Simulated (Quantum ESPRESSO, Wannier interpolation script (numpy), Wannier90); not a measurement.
# 1T CrSeTe monolayer: anomalous Hall and Nernst conductivities from Wannier functions, part 2 of 3

Wanted: a Wannier model of 1T CrSeTe monolayer with spin–orbit coupling, checked against the run, and its Hall response.

Quantum ESPRESSO and Wannier90; PBE with U = 1.75 eV on Cr, plane waves, spinors with spin–orbit coupling; Wannier interpolation.

So far. Step 3 (Relaxation): Over 14 geometries the lattice constant goes from 3.617 to 3.558 Å and the thickness between the outer atoms from 3.22 to 3.35 Å; the total force ends at 0.012 eV/Å. Step 4 (Self-consistent run): The run ends ferromagnetic, in the typed pattern.

## Step 8: Subspace and localisation

Level of this step: PBE+U plane-wave DFT on spinors with spin-orbit coupling, PseudoDojo norm-conserving fully relativistic potentials; Wannier functions (Wannier90).

Wannier90 first disentangles the subspace, then fixes the gauge.

Contents of w.win:

```
num_wann = 28
num_bands = 94
exclude_bands = 1-28
dis_win_max = 20.8
dis_froz_max = 3.82
dis_num_iter = 200
dis_conv_tol = 1e-7
dis_mix_ratio = 0.8
num_iter = 200
conv_tol = 1e-6
conv_window = 4
num_print_cycles = 50
guiding_centres = true
spinors = true
spn_formatted = true
write_u_matrices = true
begin projections
f=-0.000000,-0.000000,0.511900:s;d
f=0.333333,0.666667,0.598309:s;p
f=0.666667,0.333333,0.389791:s;p
end projections
begin unit_cell_cart
ang
 3.55833920 0.00000000 0.00000000
 -1.77916960 3.08161214 0.00000000
 0.00000000 0.00000000 16.08000000
end unit_cell_cart
begin atoms_frac
Cr -0.00000000 -0.00000000 0.51190014
Se 0.33333333 0.66666667 0.59830921
Te 0.66666667 0.33333333 0.38979064
end atoms_frac
mp_grid = 5 5 1
begin kpoints
 0.0000000000 0.0000000000 0.0000000000
 0.0000000000 0.2000000000 0.0000000000
 0.0000000000 0.4000000000 0.0000000000
 ... (the rest of the uniform mesh)
end kpoints
```

Launch:

```bash
OMP_NUM_THREADS=1 mpirun -n 4 wannier90.x w > wannier90.out
```

The program printed:

```text
[excerpt: banners, tables of k-points and intermediate centres left out]
                                    SYSTEM
                                    ------
                              Lattice Vectors (Ang)
                    a_1     3.558339   0.000000   0.000000
                    a_2    -1.779170   3.081612   0.000000
                    a_3     0.000000   0.000000  16.080000
                   Unit Cell Volume:     176.32397  (Ang^3)
                        Reciprocal-Space Vectors (Ang^-1)
                    b_1     1.765763   1.019464  -0.000000
                    b_2     0.000000   2.038928   0.000000
                    b_3     0.000000  -0.000000   0.390745
 *----------------------------------------------------------------------------*
 |   Site       Fractional Coordinate          Cartesian Coordinate (Ang)     |
 +----------------------------------------------------------------------------+
 | cr   1   0.00000   0.00000   0.51190   |    0.00000   0.00000   8.23135    |
 | se   1   0.33333   0.66667   0.59831   |   -0.00000   2.05441   9.62081    |
 | te   1   0.66667   0.33333   0.38979   |    1.77917   1.02720   6.26783    |
 *----------------------------------------------------------------------------*
                                ------------
                                K-POINT GRID
                                ------------
             Grid size =  5 x  5 x  1      Total points =   25
 *---------------------------------- MAIN ------------------------------------*
 |  Number of Wannier Functions               :                28             |
 |  Number of Objective Wannier Functions     :                28             |
[... cut ...]
[... further iterations ...]
    100    -0.239E-02     0.0965951538       35.7539607741       6.38  <-- CONV
    150    -0.455E-04     0.0092899167       35.7159594163       6.75  <-- CONV
    200    -0.198E-04     0.0060444431       35.7147422418       7.12  <-- CONV
 Final State
  WF centre and spread    1  ( -0.000007, -0.000780,  7.109724 )     1.56464688
  WF centre and spread    2  ( -0.000027, -0.005467,  6.960849 )     1.65897250
  WF centre and spread    3  ( -0.000038, -0.003475, -7.791065 )     0.76911739
  WF centre and spread    4  ( -0.000298, -0.029953, -7.752192 )     1.26638246
  WF centre and spread    5  (  0.000048, -0.008087, -7.888369 )     0.80517344
  WF centre and spread    6  (  0.000281, -0.031163, -7.936208 )     1.02049374
  WF centre and spread    7  ( -0.000012,  0.012588, -7.888221 )     0.80481313
  WF centre and spread    8  ( -0.000054,  0.074678, -7.929085 )     1.03830944
  WF centre and spread    9  ( -0.000023, -0.025551, -7.844882 )     0.78017218
  WF centre and spread   10  ( -0.000063, -0.078852, -7.842722 )     0.97679669
  WF centre and spread   11  (  0.000026,  0.025296, -7.844831 )     0.78003229
  WF centre and spread   12  (  0.000152,  0.070676, -7.841366 )     0.99299705
  WF centre and spread   13  ( -0.000159,  2.054435, -5.968071 )     1.42903002
  WF centre and spread   14  ( -0.000072,  2.054678, -5.953165 )     1.30479244
  WF centre and spread   15  ( -0.479577,  2.332438, -6.728367 )     1.42299083
  WF centre and spread   16  ( -0.476812,  2.330483, -6.726704 )     1.25823281
  WF centre and spread   17  (  0.480589,  2.330860, -6.728081 )     1.42288948
  WF centre and spread   18  (  0.477140,  2.330003, -6.726579 )     1.25817859
  WF centre and spread   19  ( -0.000839,  1.499984, -6.728166 )     1.42318082
  WF centre and spread   20  ( -0.000245,  1.502783, -6.725822 )     1.25786534
  WF centre and spread   21  (  2.323213,  1.341307,  6.043206 )     1.59795741
  WF centre and spread   22  (  2.337926,  1.349795,  6.027181 )     1.49204745
  WF centre and spread   23  (  1.779169,  1.027205,  6.924456 )     1.70310893
  WF centre and spread   24  (  1.779170,  1.027120,  6.930571 )     1.50647392
  WF centre and spread   25  (  1.235127,  1.341309,  6.043204 )     1.59796698
  WF centre and spread   26  (  1.220412,  1.349794,  6.027177 )     1.49208742
  WF centre and spread   27  (  1.779169,  0.398994,  6.043212 )     1.59795407
  WF centre and spread   28  (  1.779170,  0.382004,  6.027159 )     1.49207851
  Sum of centres and spreads ( 14.233365, 24.653104,-66.707160 )    35.71474223
         Spreads (Ang^2)       Omega I      =    30.297259806
        ================       Omega D      =     0.039829161
                               Omega OD     =     5.377653275
    Final Spread (Ang^2)       Omega Total  =    35.714742242
 Writing checkpoint file w.chk... done
 *---------------------------------------------------------------------------*
 |                               PLOTTING                                    |
 *---------------------------------------------------------------------------*
 *===========================================================================*
 *===========================================================================*
 All done: wannier90 exiting
```

Read from the output:

- gauge-invariant spread: 30.30 Å²
- diagonal spread: 0.03983 Å²
- off-diagonal spread: 5.378 Å²
- total spread: 35.71 Å²

## Step 9: Check of the interpolation

Before any sum the model is held against the path.

Contents of w.win:

```
(the same file with)
geninterp = true
```

Launch:

```bash
OMP_NUM_THREADS=1 postw90.x w > geninterp.out
```

The program printed:

```text
[excerpt: banners, tables of k-points and intermediate centres left out]
                                    SYSTEM
                                    ------
                              Lattice Vectors (Ang)
                    a_1     3.558339   0.000000   0.000000
                    a_2    -1.779170   3.081612   0.000000
                    a_3     0.000000   0.000000  16.080000
                   Unit Cell Volume:     176.32397  (Ang^3)
                        Reciprocal-Space Vectors (Ang^-1)
                    b_1     1.765763   1.019464  -0.000000
                    b_2     0.000000   2.038928   0.000000
                    b_3     0.000000  -0.000000   0.390745
 *----------------------------------------------------------------------------*
 |   Site       Fractional Coordinate          Cartesian Coordinate (Ang)     |
 +----------------------------------------------------------------------------+
 | cr   1   0.00000   0.00000   0.51190   |    0.00000   0.00000   8.23135    |
 | se   1   0.33333   0.66667   0.59831   |   -0.00000   2.05441   9.62081    |
 | te   1   0.66667   0.33333   0.38979   |    1.77917   1.02720   6.26783    |
 *----------------------------------------------------------------------------*
 *-------------------------------- POSTW90 -----------------------------------*
 |  Number of Wannier Functions               :                28             |
 |  Number of electrons per state             :                 1             |
 |  Scissor shift applied to conduction bands :             0.000             |
 |  Number of valence bands                   :       not defined             |
 |  Fermi energy (eV)                         :             0.000             |
 |  Output verbosity (1=low, 5=high)          :                 1             |
[... cut ...]
 *----------------------------------------------------------------------------*
 *----------------------------------------------------------------------------*
 *------------------------Generic Band Interpolation--------------------------*
 |  Compute Properties at given k-points      :                 T             |
 |  Calculate band gradients                  :                 F             |
 |  Write data into a single file             :                 T             |
 *----------------------------------------------------------------------------*
 *---------------------------------- K-MESH ----------------------------------*
 +----------------------------------------------------------------------------+
 |                    Distance to Nearest-Neighbour Shells                    |
 |                    ------------------------------------                    |
 |          Shell             Distance (Ang^-1)          Multiplicity         |
 |          -----             -----------------          ------------         |
 +----------------------------------------------------------------------------+
 | The b-vectors are chosen automatically                                     |
 | The following shells are used:                       1,  2                 |
 +----------------------------------------------------------------------------+
 |                        Shell   # Nearest-Neighbours                        |
 |                        -----   --------------------                        |
 |                          1               2                                 |
 |                          2               6                                 |
 +----------------------------------------------------------------------------+
 | Completeness relation is fully satisfied [Eq. (B1), PRB 56, 12847 (1997)]  |
 +----------------------------------------------------------------------------+
 |                  b_k Vectors (Ang^-1) and Weights (Ang^2)                  |
 |                  ----------------------------------------                  |
 |            No.         b_k(x)      b_k(y)      b_k(z)        w_b           |
 |            ---        --------------------------------     --------        |
 +----------------------------------------------------------------------------+
 |                           b_k Directions (Ang^-1)                          |
 |                           -----------------------                          |
 |            No.           x           y           z                         |
 |            ---        --------------------------------                     |
 +----------------------------------------------------------------------------+
 Reading restart information from file w.chk :
 written on   at 03:07:49 ... done
 *---------------------------------------------------------------------------*
 |                      Generic Band Interpolation routines                  |
 *---------------------------------------------------------------------------*
 |                                All done.                                  |
 *---------------------------------------------------------------------------*
 *===========================================================================*
 *===========================================================================*
 All done: postw90 exiting
```

Wannier model against the run's bands. The electronic bands at the labelled points (eV, zero at the Fermi level; # counts the bands kept):

```csv
point,#11,#12,#13,#14,#15,#16,#17,#18
Γ,-0.52,1.37,1.39,1.88,2.00,2.73,2.79,2.82
halfway,-1.07,-0.81,-0.38,0.50,0.82,1.33,2.45,2.49
M,-1.36,-1.26,-0.93,-0.22,-0.15,1.81,2.12,2.22
halfway,-1.56,-1.39,-1.19,-1.01,-0.57,1.27,1.89,2.56
K,-1.52,-1.49,-1.34,-0.86,-0.84,1.09,1.84,2.82
halfway,-1.03,-0.94,-0.64,-0.36,0.35,1.49,1.82,2.57
Γ,-0.52,1.37,1.39,1.88,2.00,2.73,2.79,2.82
```

The same for DFT:

```csv
point,#11,#12,#13,#14,#15,#16,#17,#18
Γ,-0.52,1.37,1.39,1.88,2.00,2.73,2.79,2.82
M,-1.35,-1.26,-0.93,-0.24,-0.16,1.79,2.11,2.22
K,-1.53,-1.50,-1.34,-0.86,-0.84,1.07,1.83,2.79
Γ,-0.52,1.37,1.39,1.88,2.00,2.73,2.79,2.82
```

Read from the output:

```
miss along the path near the Fermi energy, r.m.s.  : 0.0105 eV
miss along the path near the Fermi energy, largest : 0.0436 eV
```

## Step 10: Hall conductivity by postw90

postw90 sums the same curvature point by point at zero temperature, here on a coarse mesh as a check of size and sign.

Contents of w.win:

```
(the same file with)
berry = true
berry_task = ahc
berry_kmesh = 50 50 1
berry_curv_adpt_kmesh = 3
berry_curv_adpt_kmesh_thresh = 100
fermi_energy_min = -0.1821
fermi_energy_max = 1.8179
fermi_energy_step = 0.1
```

Launch:

```bash
OMP_NUM_THREADS=1 mpirun -n 4 postw90.x w > ahc.out
```

The program printed:

```text
[excerpt: banners, tables of k-points and intermediate centres left out]
                                    SYSTEM
                                    ------
                              Lattice Vectors (Ang)
                    a_1     3.558339   0.000000   0.000000
                    a_2    -1.779170   3.081612   0.000000
                    a_3     0.000000   0.000000  16.080000
                   Unit Cell Volume:     176.32397  (Ang^3)
                        Reciprocal-Space Vectors (Ang^-1)
                    b_1     1.765763   1.019464  -0.000000
                    b_2     0.000000   2.038928   0.000000
                    b_3     0.000000  -0.000000   0.390745
 *----------------------------------------------------------------------------*
 |   Site       Fractional Coordinate          Cartesian Coordinate (Ang)     |
 +----------------------------------------------------------------------------+
 | cr   1   0.00000   0.00000   0.51190   |    0.00000   0.00000   8.23135    |
 | se   1   0.33333   0.66667   0.59831   |   -0.00000   2.05441   9.62081    |
 | te   1   0.66667   0.33333   0.38979   |    1.77917   1.02720   6.26783    |
 *----------------------------------------------------------------------------*
 *-------------------------------- POSTW90 -----------------------------------*
 |  Number of Wannier Functions               :                28             |
 |  Number of electrons per state             :                 1             |
 |  Scissor shift applied to conduction bands :             0.000             |
 |  Number of valence bands                   :       not defined             |
 |  Fermi energy     :      21 steps from   -0.182 to    1.818 eV             |
 |  Output verbosity (1=low, 5=high)          :                 1             |
[... cut ...]
 ==========    -0.4603    -0.2324    46.8483
 Fermi energy (ev):    0.8179
  Points triggering refinement:    0( 0.00%)
 AHC (S/cm)       x          y          z
 ==========    -1.7103    -0.3286    46.3700
 Fermi energy (ev):    0.9179
  Points triggering refinement:    0( 0.00%)
 AHC (S/cm)       x          y          z
 ==========    -0.2088    -0.2008    48.5697
 Fermi energy (ev):    1.0179
  Points triggering refinement:    0( 0.00%)
 AHC (S/cm)       x          y          z
 ==========     0.4424    -0.0412    48.7173
 Fermi energy (ev):    1.1179
  Points triggering refinement:    0( 0.00%)
 AHC (S/cm)       x          y          z
 ==========    -0.4556    -0.5925    48.3951
 Fermi energy (ev):    1.2179
  Points triggering refinement:    0( 0.00%)
 AHC (S/cm)       x          y          z
 ==========     0.2751     0.1220    56.7619
 Fermi energy (ev):    1.3179
  Points triggering refinement:    0( 0.00%)
 AHC (S/cm)       x          y          z
 ==========    -0.0956    -0.0293    49.8372
 Fermi energy (ev):    1.4179
  Points triggering refinement:    0( 0.00%)
 AHC (S/cm)       x          y          z
 ==========     0.3031    -0.2350    65.6670
 Fermi energy (ev):    1.5179
  Points triggering refinement:    0( 0.00%)
 AHC (S/cm)       x          y          z
 ==========    -0.0861    -0.1787    66.5595
 Fermi energy (ev):    1.6179
  Points triggering refinement:    0( 0.00%)
 AHC (S/cm)       x          y          z
 ==========     0.3028     0.0745    69.3244
 Fermi energy (ev):    1.7179
  Points triggering refinement:    0( 0.00%)
 AHC (S/cm)       x          y          z
 ==========     0.0075     0.1139    91.7868
 Fermi energy (ev):    1.8179
  Points triggering refinement:    0( 0.00%)
 AHC (S/cm)       x          y          z
 ==========    -0.1078     0.4731    88.0931
 *===========================================================================*
 *===========================================================================*
 All done: postw90 exiting
```

T = 0 K, mesh [50, 50, 1]. The anomalous Hall conductivity, xy by shift of the Fermi energy, zero at the Fermi energy typed for the model:

```csv
shift of the Fermi energy (eV),"anomalous Hall conductivity, xy (e²/h)"
-1.000,-0.671
-0.900,0.097
-0.800,0.293
-0.700,0.379
-0.600,0.413
-0.500,0.265
-0.400,0.167
-0.300,0.151
-0.200,0.16
-0.100,0.194
0.000,0.193
0.100,0.202
0.200,0.202
0.300,0.201
0.400,0.236
0.500,0.207
0.600,0.273
0.700,0.276
0.800,0.288
0.900,0.381
1.000,0.366
```

The scan is centred on the Fermi energy typed for the model. At zero temperature and on this coarse mesh it is a rough check: at zero shift it gives 0.193 against 0.186 from the script's dense sum, whose Fermi energy is moved by +51 meV.

(Continued in part 3 of 3.)

[Logs and program files are shortened in this print: banners, set-up blocks, solver, clock and traceback lines can be left out without a mark of their own.]

[Logs are printed without paths, hosts, clocks, repeated set-up lines and the standing remarks that a program may print on its own settings, such as how far it seeks lower states.]

[Hosts, paths, dates, database ids (printed as entryN), source tags and the programs' standing remarks are cut or masked in the printed files.]

[Where a cell is said to come from a database of computed structures, the database is the Materials Project.]

[Lattice constants of own cells that a recipe calls measured were typed without a cited source.]

[This study's Quantum ESPRESSO runs used version 7.5.]
